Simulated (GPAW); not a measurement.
**A Mn chain with one P atom in line: transmission at several levels**

Wanted: the zero-bias transmission of a Mn chain with one P atom in line on a ladder of levels, with run times.

Main program and level: GPAW 26.7.0; GPAW LCAO, PAW setups; Landauer transmission from Green's functions with principal layers (ASE), zero bias.

## 1. Starting point

The cell holds 13 atoms: 12 Mn and 1 P. Cell: a = 9.000 Å, b = 9.000 Å, c = 31.925 Å, α = 90.0°, β = 90.0°, γ = 90.0°. Regions: left lead, 6 atoms (6 Mn); channel, 1 atom (1 P); right lead, 6 atoms (6 Mn). Vacuum lies along a and b. The structure is stacked along c, and the current runs across the ab planes.

## 2. Double-zeta polarised basis

Localised orbitals split the wire into layers that couple to their neighbours alone, which is what the Green's function method needs; double zeta with polarisation is the usual level for numbers.

The input, run.py:

```python
import json
import numpy as np
from ase import Atoms
from ase.transport.calculators import TransportCalculator
from gpaw import GPAW, FermiDirac
from gpaw.lcao.tools import get_lcao_hamiltonian
from scipy.linalg import eigh

# The junction with lead layers at both ends, along the third cell vector
device = Atoms(
    ['Mn', 'Mn', 'Mn', 'Mn', 'Mn', 'Mn', 'P', 'Mn', 'Mn', 'Mn', 'Mn', 'Mn', 'Mn'],
    positions=[
        [4.50000, 4.50000, 1.25000],
        [4.50000, 4.50000, 3.75000],
        [4.50000, 4.50000, 6.25000],
        [4.50000, 4.50000, 8.75000],
        [4.50000, 4.50000, 11.25000],
        [4.50000, 4.50000, 13.75000],
        [4.50000, 4.50000, 15.96240],
        [4.50000, 4.50000, 18.17480],
        [4.50000, 4.50000, 20.67480],
        [4.50000, 4.50000, 23.17480],
        [4.50000, 4.50000, 25.67480],
        [4.50000, 4.50000, 28.17480],
        [4.50000, 4.50000, 30.67480]],
    cell=[[9.0, 0.0, 0.0], [0.0, 9.0, 0.0], [0.0, 0.0, 31.9248]],
    pbc=True,
    magmoms=[4.0, 4.0, 4.0, 4.0, 4.0, 4.0, 0.0, 4.0, 4.0, 4.0, 4.0, 4.0, 4.0])

# One principal layer of the lead: the first 4 atoms of the device
lead = Atoms(
    ['Mn', 'Mn', 'Mn', 'Mn'],
    positions=[
        [4.50000, 4.50000, 1.25000],
        [4.50000, 4.50000, 3.75000],
        [4.50000, 4.50000, 6.25000],
        [4.50000, 4.50000, 8.75000]],
    cell=[[9.0, 0.0, 0.0], [0.0, 9.0, 0.0], [0.0, 0.0, 10.0]],
    pbc=True,
    magmoms=[4.0, 4.0, 4.0, 4.0])

settings = dict(mode='lcao', basis='dzp', xc='PBE', h=0.18,
                occupations=FermiDirac(0.1), maxiter=250,
                mixer=dict(beta=0.05, nmaxold=8, weight=100.0),
                convergence=dict(density=0.0001))
energies = np.arange(-2, 2 + 1e-9, 0.05)
eta = 0.0001
n1, n2 = 1, 1
# k and -k transmit alike, so half of the mesh across the current serves
mesh = [(i, j) for i in range(n1) for j in range(n2) if (i, j) <= (-i % n1, -j % n2)]
weights = np.array([1 if (i, j) == (-i % n1, -j % n2) else 2 for i, j in mesh]) / (n1 * n2)

# [... helper functions left out ...]
fermi_lead = ground_state(lead, (1, 1, 11), 'lead.txt')
fermi_device = ground_state(device, (1, 1, 3), 'device.txt')
# [... loop over the mesh left out, but for ...]
        # Shift the lead onto the potential of the device's first layer
        shift = ((H[:, 0, 0] - H0[:, 0, 0]) / S0[0, 0]).real.mean()
# [...]
kT = 8.617333e-5 * 500
bias = [0.1, 0.2, 0.5, 1.0, 1.5, 2.0]
# [... integrals and printing left out ...]
```

Started as:

```bash
> OMP_NUM_THREADS=1 OPENBLAS_NUM_THREADS=1 python run.py
```

Log:

```text
basis functions: device 361, principal layer 116
Fermi level: lead -2.0409 eV, device -2.3122 eV; lead shifted by -0.0093 eV
largest coupling past the next layer 2.53e-07 eV, largest misfit of the first layer 0.114 eV
  E-E_F (eV)   T up        T down      [channel counts left out]
    -2.000    1.0739e+00  3.4967e-01
    -1.950    1.0712e+00  3.5331e-01
    -1.900    1.0732e+00  3.5612e-01
    -1.850    1.0762e+00  3.5821e-01
    -1.800    1.0773e+00  3.5970e-01
    -1.750    1.0759e+00  3.6074e-01
    -1.700    1.0721e+00  3.6143e-01
    -1.650    1.0647e+00  3.6189e-01
    -1.600    1.0587e+00  3.6222e-01
    -1.550    1.0380e+00  3.6249e-01
    -1.500    1.0122e+00  3.6277e-01
    -1.450    9.8098e-01  3.6307e-01
    -1.400    9.5274e-01  3.6342e-01
    -1.350    9.4032e-01  3.6381e-01
    -1.300    9.2817e-01  3.6420e-01
    -1.250    9.1612e-01  3.6456e-01
[...]
1.650    9.8732e-01  6.5410e-01
     1.700    9.7046e-01  6.1659e-01
     1.750    9.8462e-01  5.7278e-01
     1.800    9.9779e-01  5.2050e-01
     1.850    1.0106e+00  4.5240e-01
     1.900    1.0238e+00  3.4464e-01
     1.950    1.0377e+00  3.5170e-01
     2.000    1.0529e+00  5.8064e-01
conductance at 500 K: 0.68361 G0 a cell; thermopower -27.55 uV/K
current from the zero-bias T(E) at 0.1 V: 5.305 uA
current from the zero-bias T(E) at 0.2 V: 10.647 uA
current from the zero-bias T(E) at 0.5 V: 27.077 uA
current from the zero-bias T(E) at 1.0 V: 57.658 uA
current from the zero-bias T(E) at 1.5 V: 93.914 uA
current from the zero-bias T(E) at 2.0 V: 136.79 uA
```

Elapsed: 5.2 min, on 1 thread of Arm Neoverse V2, shared host; peak memory 2.1 GiB.

Numbers from this step:

| Property | Result |
| --- | --- |
| conductance | 0.6836 G₀ |
| largest coupling past the next principal layer | 2.53e-7 eV |
| largest misfit of the first principal layer | 0.1139 eV |
| shift that aligns the lead | -0.009325 eV |
| basis functions of the junction | 361 |
| basis functions of a principal layer | 116 |
| transmission at the Fermi level, spin up | 0.5250 |
| transmission at the Fermi level, spin down | 0.7979 |

Each spin. The transmission, zone mean by energy, zero at the Fermi level:

```
energy (eV)  T, spin up  T, spin down
     -2.000        1.07         0.350
     -1.800        1.08         0.360
     -1.600        1.06         0.362
     -1.400       0.953         0.363
     -1.200       0.904         0.365
     -1.000       0.850         0.364
     -0.800       0.784         0.355
     -0.600       0.709         0.337
     -0.400       0.635         0.311
     -0.200       0.573         0.282
      0.000       0.525         0.798
      0.200       0.490          1.47
      0.400       0.462          1.78
      0.600       0.581          2.04
      0.800       0.766          2.32
      1.000       0.897          2.65
      1.200       0.976          2.65
      1.250       0.991          2.73
      1.400        1.02         0.794
      1.450        1.02         0.819
      1.600        1.00         0.686
      1.800       0.998         0.521
      2.000        1.05         0.581
```

Not self-consistent under bias; the bias window is split evenly. The current through one cell, from the zero-bias transmission by bias:

```
bias (V)  current through one cell, from the zero-bias transmission (μA)
   0.100                                                            5.30
   0.200                                                            10.6
   0.500                                                            27.1
   1.000                                                            57.7
   1.500                                                            93.9
   2.000                                                             137
```

The transmission of the three most open eigenchannels by energy, zero at the Fermi level:

```
energy (eV)  channel 1 up  channel 2 up  channel 3 up  channel 1 down  channel 2 down  channel 3 down
    -2.0000         0.835         0.118         0.118           0.350         6.5e-11         6.9e-12
    -1.7500         0.969        0.0533        0.0533           0.361         6.3e-11         6.6e-12
    -1.5000         0.978        0.0170        0.0170           0.363         6.0e-11         6.4e-12
    -1.2500         0.916       5.5e-11       2.2e-12           0.365         5.8e-11         6.1e-12
    -1.0000         0.850       5.3e-11       2.1e-12           0.364         5.4e-11         5.8e-12
    -0.7500         0.765       5.0e-11       2.0e-12           0.352         5.1e-11         5.4e-12
    -0.5000         0.671       4.7e-11       1.9e-12           0.325         4.5e-11         4.9e-12
    -0.2500         0.587       4.3e-11       1.8e-12           0.289         3.5e-11         3.5e-12
     0.0000         0.525       4.0e-11       1.7e-12           0.272           0.272           0.254
     0.2500         0.482       3.7e-11       6.0e-12           0.523           0.523           0.502
     0.5000         0.448        0.0273        0.0273           0.675           0.675           0.552
     0.7500         0.407         0.158         0.158           0.787           0.787           0.638
     1.0000         0.345         0.276         0.276           0.944           0.944           0.716
     1.2500         0.368         0.368         0.254           0.980           0.980           0.726
     1.5000         0.446         0.446         0.130           0.709          0.0248         0.00562
     1.7500         0.492         0.492        2.7e-9           0.559          0.0133         2.7e-11
     2.0000         0.526         0.526       1.6e-11           0.581         2.6e-11         2.6e-11
```

Site moment by atom:

```
atom  site moment (μB)
 Mn1              4.00
 Mn2              3.99
 Mn3              4.00
 Mn4              4.01
 Mn5              4.10
 Mn6              4.10
  P7             -0.04
 Mn8              4.10
 Mn9              4.10
Mn10              4.01
Mn11              4.00
Mn12              3.99
Mn13              4.00
```

Couplings past the next layer reach 2.5e-7 eV, small enough to drop; the matrix elements of the cell's first layer differ from the bulk lead's by up to 0.11 eV. That layer keeps its own values in the calculation, and only beyond it is the lead taken as perfect. The Fermi levels of lead and junction count from different zeros of potential, one for each periodic cell; with both set to zero, the small remaining shift is what aligns them. By hand: G = 0.6836 × 77.48 μS = 53.0 μS, a resistance of 18.9 kΩ; at 0.1 V a linear junction would pass 5.30 μA, and the integral over the bias window gives 5.30 μA.

## 3. GPAW, szp: basis = "szp(dzp)"

One radial function a shell plus polarisation makes the matrices smaller; the question is what that costs.

run.py: that of step 2 with these lines changed.

```diff
@@ -41,3 +41,3 @@
 
-settings = dict(mode='lcao', basis='dzp', xc='PBE', h=0.18,
+settings = dict(mode='lcao', basis='szp(dzp)', xc='PBE', h=0.18,
                 occupations=FermiDirac(0.1), maxiter=250,
```

Log:

```text
basis functions: device 201, principal layer 64
Fermi level: lead -1.8998 eV, device -2.1677 eV; lead shifted by -0.0058 eV
largest coupling past the next layer 2.49e-07 eV, largest misfit of the first layer 0.082 eV
  E-E_F (eV)   T up        T down      [channel counts left out]
    -2.000    8.1727e-01  3.8425e-01
    -1.950    8.4760e-01  3.8133e-01
    -1.900    8.9768e-01  3.7861e-01
    -1.850    9.1804e-01  3.7619e-01
    -1.800    9.4509e-01  3.7415e-01
    -1.750    9.8887e-01  3.7252e-01
    -1.700    9.9867e-01  3.7130e-01
    -1.650    9.9436e-01  3.7047e-01
    -1.600    9.8394e-01  3.6997e-01
    -1.550    9.7107e-01  3.6974e-01
    -1.500    9.5743e-01  3.6969e-01
    -1.450    9.4375e-01  3.6974e-01
    -1.400    9.3028e-01  3.6980e-01
    -1.350    9.1706e-01  3.6977e-01
    -1.300    9.0399e-01  3.6955e-01
    -1.250    8.9099e-01  3.6907e-01
[...]
1.650    9.7310e-01  7.8496e-01
     1.700    9.9529e-01  8.2888e-01
     1.750    1.0172e+00  8.2961e-01
     1.800    1.0387e+00  8.0649e-01
     1.850    1.0598e+00  7.6627e-01
     1.900    1.0803e+00  7.1305e-01
     1.950    1.1001e+00  6.5040e-01
     2.000    1.1193e+00  5.8147e-01
conductance at 500 K: 0.55143 G0 a cell; thermopower -39.39 uV/K
current from the zero-bias T(E) at 0.1 V: 4.3531 uA
current from the zero-bias T(E) at 0.2 V: 9.1297 uA
current from the zero-bias T(E) at 0.5 V: 26.31 uA
current from the zero-bias T(E) at 1.0 V: 59.129 uA
current from the zero-bias T(E) at 1.5 V: 97.426 uA
current from the zero-bias T(E) at 2.0 V: 134.98 uA
```

The job ended after 3.8 min (1 thread; peak memory 2 GiB).

Numbers from this step:

- conductance: 0.5514 G₀
- largest coupling past the next principal layer: 2.49e-7 eV
- largest misfit of the first principal layer: 0.08221 eV
- shift that aligns the lead: -0.005815 eV
- basis functions of the junction: 201
- basis functions of a principal layer: 64
- transmission at the Fermi level, spin up: 0.5731
- transmission at the Fermi level, spin down: 0.3624

Each spin. Transmission, zone mean against energy, zero at the Fermi level:

```
energy (eV)  T, spin up  T, spin down
      -2.00       0.817         0.384
      -1.85       0.918         0.376
      -1.70       0.999         0.371
      -1.60       0.984         0.370
      -1.45       0.944         0.370
      -1.30       0.904         0.370
      -1.15       0.865         0.367
      -1.05       0.838         0.363
      -0.90       0.795         0.353
      -0.75       0.752         0.337
      -0.60       0.710         0.317
      -0.50       0.683         0.302
      -0.35       0.646         0.279
      -0.20       0.612         0.275
      -0.05       0.583         0.355
       0.00       0.573         0.362
       0.05       0.564         0.406
       0.20       0.630          1.64
       0.35       0.713          1.66
       0.50       0.760          1.93
       0.60       0.789          2.11
       0.75       0.829          2.29
       0.90       0.855          2.69
       0.95       0.857         0.752
       1.05       0.850         0.787
       1.15       0.827         0.815
       1.30       0.812         0.850
       1.45       0.883         0.863
       1.60       0.951         0.609
       1.70       0.995         0.829
       1.85        1.06         0.766
       2.00        1.12         0.581
```

Not self-consistent under bias; the bias window is split evenly. Current through one cell, from the zero-bias transmission against bias:

```
bias (V)  current through one cell, from the zero-bias transmission (μA)
   0.100                                                            4.35
   0.200                                                            9.13
   0.500                                                            26.3
   1.000                                                            59.1
   1.500                                                            97.4
   2.000                                                             135
```

Transmission of the three most open eigenchannels against energy, zero at the Fermi level:

```
energy (eV)  channel 1 up  channel 2 up  channel 3 up  channel 1 down  channel 2 down  channel 3 down
      -2.00         0.723        0.0467        0.0467           0.384         2.0e-10               0
      -1.85         0.897        0.0104        0.0104           0.376         2.0e-10               0
      -1.70         0.999       3.0e-10       1.2e-12           0.371         1.9e-10               0
      -1.50         0.957       2.8e-10             0           0.370         1.8e-10               0
      -1.35         0.917       2.8e-10             0           0.370         1.7e-10               0
      -1.20         0.878       2.7e-10             0           0.368         1.6e-10               0
      -1.05         0.838       2.7e-10             0           0.363         1.5e-10               0
      -0.90         0.795       2.7e-10             0           0.353         1.3e-10               0
      -0.70         0.738       2.6e-10             0           0.331         1.0e-10               0
      -0.55         0.696       2.6e-10             0           0.310         6.8e-11               0
      -0.40         0.657       2.5e-10             0           0.287         1.6e-11               0
      -0.25         0.623       2.5e-10       1.2e-10           0.264          3.0e-9         3.8e-12
      -0.10         0.592       2.4e-10       6.9e-12           0.283          0.0271          6.1e-4
       0.00         0.573       2.4e-10       3.9e-11           0.357         0.00527         7.4e-10
       0.10         0.554        2.7e-9        2.7e-9           0.485           0.485           0.435
       0.25         0.524        0.0715        0.0715           0.551           0.551           0.489
       0.40         0.488         0.121         0.121           0.598           0.598           0.530
       0.55         0.442         0.166         0.166           0.714           0.714           0.577
       0.70         0.383         0.217         0.217           0.794           0.794           0.630
       0.90         0.289         0.289         0.277           0.978           0.978           0.707
       1.05         0.339         0.339         0.173           0.760          0.0278          5.4e-6
       1.20         0.381         0.381        0.0478           0.800          0.0258          2.8e-4
       1.35         0.418         0.418       6.9e-10           0.837          0.0198         0.00980
       1.50         0.453         0.453       1.5e-10           0.832          0.0173         2.2e-10
       1.70         0.498         0.498       1.4e-10           0.829         2.0e-10         1.6e-12
       1.85         0.530         0.530       1.4e-10           0.766         2.0e-10               0
       2.00         0.560         0.560       1.3e-10           0.581         1.8e-10               0
```

Site moment by atom:

```
atom  site moment (μB)
 Mn1              4.14
 Mn2              4.13
 Mn3              4.13
 Mn4              4.15
 Mn5              4.23
 Mn6              4.15
  P7             -0.06
 Mn8              4.15
 Mn9              4.23
Mn10              4.15
Mn11              4.13
Mn12              4.13
Mn13              4.14
```

The conductance, 0.551 G₀, lies 19 % below that of the dzp run.

## 4. Minimal basis

The minimal basis is the cheapest rung: no second zeta and no polarisation.

run.py: that of step 3 with these lines changed.

```diff
@@ -41,3 +41,3 @@
 
-settings = dict(mode='lcao', basis='szp(dzp)', xc='PBE', h=0.18,
+settings = dict(mode='lcao', basis='sz(dzp)', xc='PBE', h=0.18,
                 occupations=FermiDirac(0.1), maxiter=250,
```

Log:

```text
basis functions: device 160, principal layer 52
Fermi level: lead -1.9243 eV, device -2.2267 eV; lead shifted by -0.0028 eV
largest coupling past the next layer 2.67e-07 eV, largest misfit of the first layer 0.075 eV
  E-E_F (eV)   T up        T down      [channel counts left out]
    -2.000    9.1027e-01  3.6687e-01
    -1.950    9.0043e-01  3.6517e-01
    -1.900    9.7589e-01  3.6347e-01
[...]
1.950    1.0098e+00  9.0226e-01
     2.000    1.0292e+00  7.9852e-01
conductance at 500 K: 0.50884 G0 a cell; thermopower -22.49 uV/K
current from the zero-bias T(E) at 0.1 V: 3.9398 uA
current from the zero-bias T(E) at 0.2 V: 7.8844 uA
current from the zero-bias T(E) at 0.5 V: 20.407 uA
current from the zero-bias T(E) at 1.0 V: 45.583 uA
current from the zero-bias T(E) at 1.5 V: 75.633 uA
current from the zero-bias T(E) at 2.0 V: 106.23 uA
```

The job ended after 2.4 min (1 thread; peak memory 2 GiB).

Numbers from this step:

| Item | Value |
| --- | --- |
| conductance | 0.5088 G₀ |
| largest coupling past the next principal layer | 2.67e-7 eV |
| largest misfit of the first principal layer | 0.07533 eV |
| shift that aligns the lead | -0.002765 eV |
| basis functions of the junction | 160 |
| basis functions of a principal layer | 52 |
| transmission at the Fermi level, spin up | 0.5591 |
| transmission at the Fermi level, spin down | 0.5400 |

The conductance, 0.509 G₀, lies 26 % below that of the dzp run.

## 5. LDA in the dzp basis: xc = "LDA"

Back in the dzp basis, the functional changes from PBE to LDA, to set the spread between functionals beside that between bases.

run.py: that of step 4 with these lines changed.

```diff
@@ -41,3 +41,3 @@
 
-settings = dict(mode='lcao', basis='sz(dzp)', xc='PBE', h=0.18,
+settings = dict(mode='lcao', basis='dzp', xc='LDA', h=0.18,
                 occupations=FermiDirac(0.1), maxiter=250,
```

Log:

```text
basis functions: device 361, principal layer 116
Fermi level: lead -2.4588 eV, device -2.6967 eV; lead shifted by -0.0067 eV
largest coupling past the next layer 1.47e-07 eV, largest misfit of the first layer 0.092 eV
  E-E_F (eV)   T up        T down      [channel counts left out]
    -2.000    1.3501e+00  3.3658e-01
    -1.950    1.2965e+00  3.4067e-01
    -1.900    1.2548e+00  3.4418e-01
[...]
1.950    1.0475e+00  5.3495e-01
     2.000    1.0635e+00  5.1834e-01
conductance at 500 K: 0.84892 G0 a cell; thermopower -33.74 uV/K
current from the zero-bias T(E) at 0.1 V: 6.5453 uA
current from the zero-bias T(E) at 0.2 V: 12.939 uA
current from the zero-bias T(E) at 0.5 V: 31.7 uA
current from the zero-bias T(E) at 1.0 V: 65.106 uA
current from the zero-bias T(E) at 1.5 V: 102.44 uA
current from the zero-bias T(E) at 2.0 V: 144.11 uA
```

The job ended after 4.5 min (1 thread; peak memory 2.1 GiB).

Numbers from this step:

| Item | Value |
| --- | --- |
| conductance | 0.8489 G₀ |
| largest coupling past the next principal layer | 1.47e-7 eV |
| largest misfit of the first principal layer | 0.09193 eV |
| shift that aligns the lead | -0.006684 eV |
| basis functions of the junction | 361 |
| basis functions of a principal layer | 116 |
| transmission at the Fermi level, spin up | 0.5399 |
| transmission at the Fermi level, spin down | 1.232 |

The conductance, 0.849 G₀, lies 24 % above that of the dzp run.

## 6. Cost and result by level

Times are for 1 thread of Arm Neoverse V2, shared host. The series side by side:

```
no.      run  conductance (G₀)     time  memory (GiB)
  1      dzp            0.6836  5.2 min           2.1
  2      szp            0.5514  3.8 min           2.0
  3       sz            0.5088  2.4 min           2.0
  4  dzp LDA            0.8489  4.5 min           2.1
```

(Continued in part 2 of 2.)

[Logs are printed without paths, hosts, clocks, repeated set-up lines and the standing remarks that a program may print on its own settings, such as how far it seeks lower states.]

[Hosts, paths, dates, database ids (printed as entryN), source tags and the programs' standing remarks are cut or masked in the printed files.]
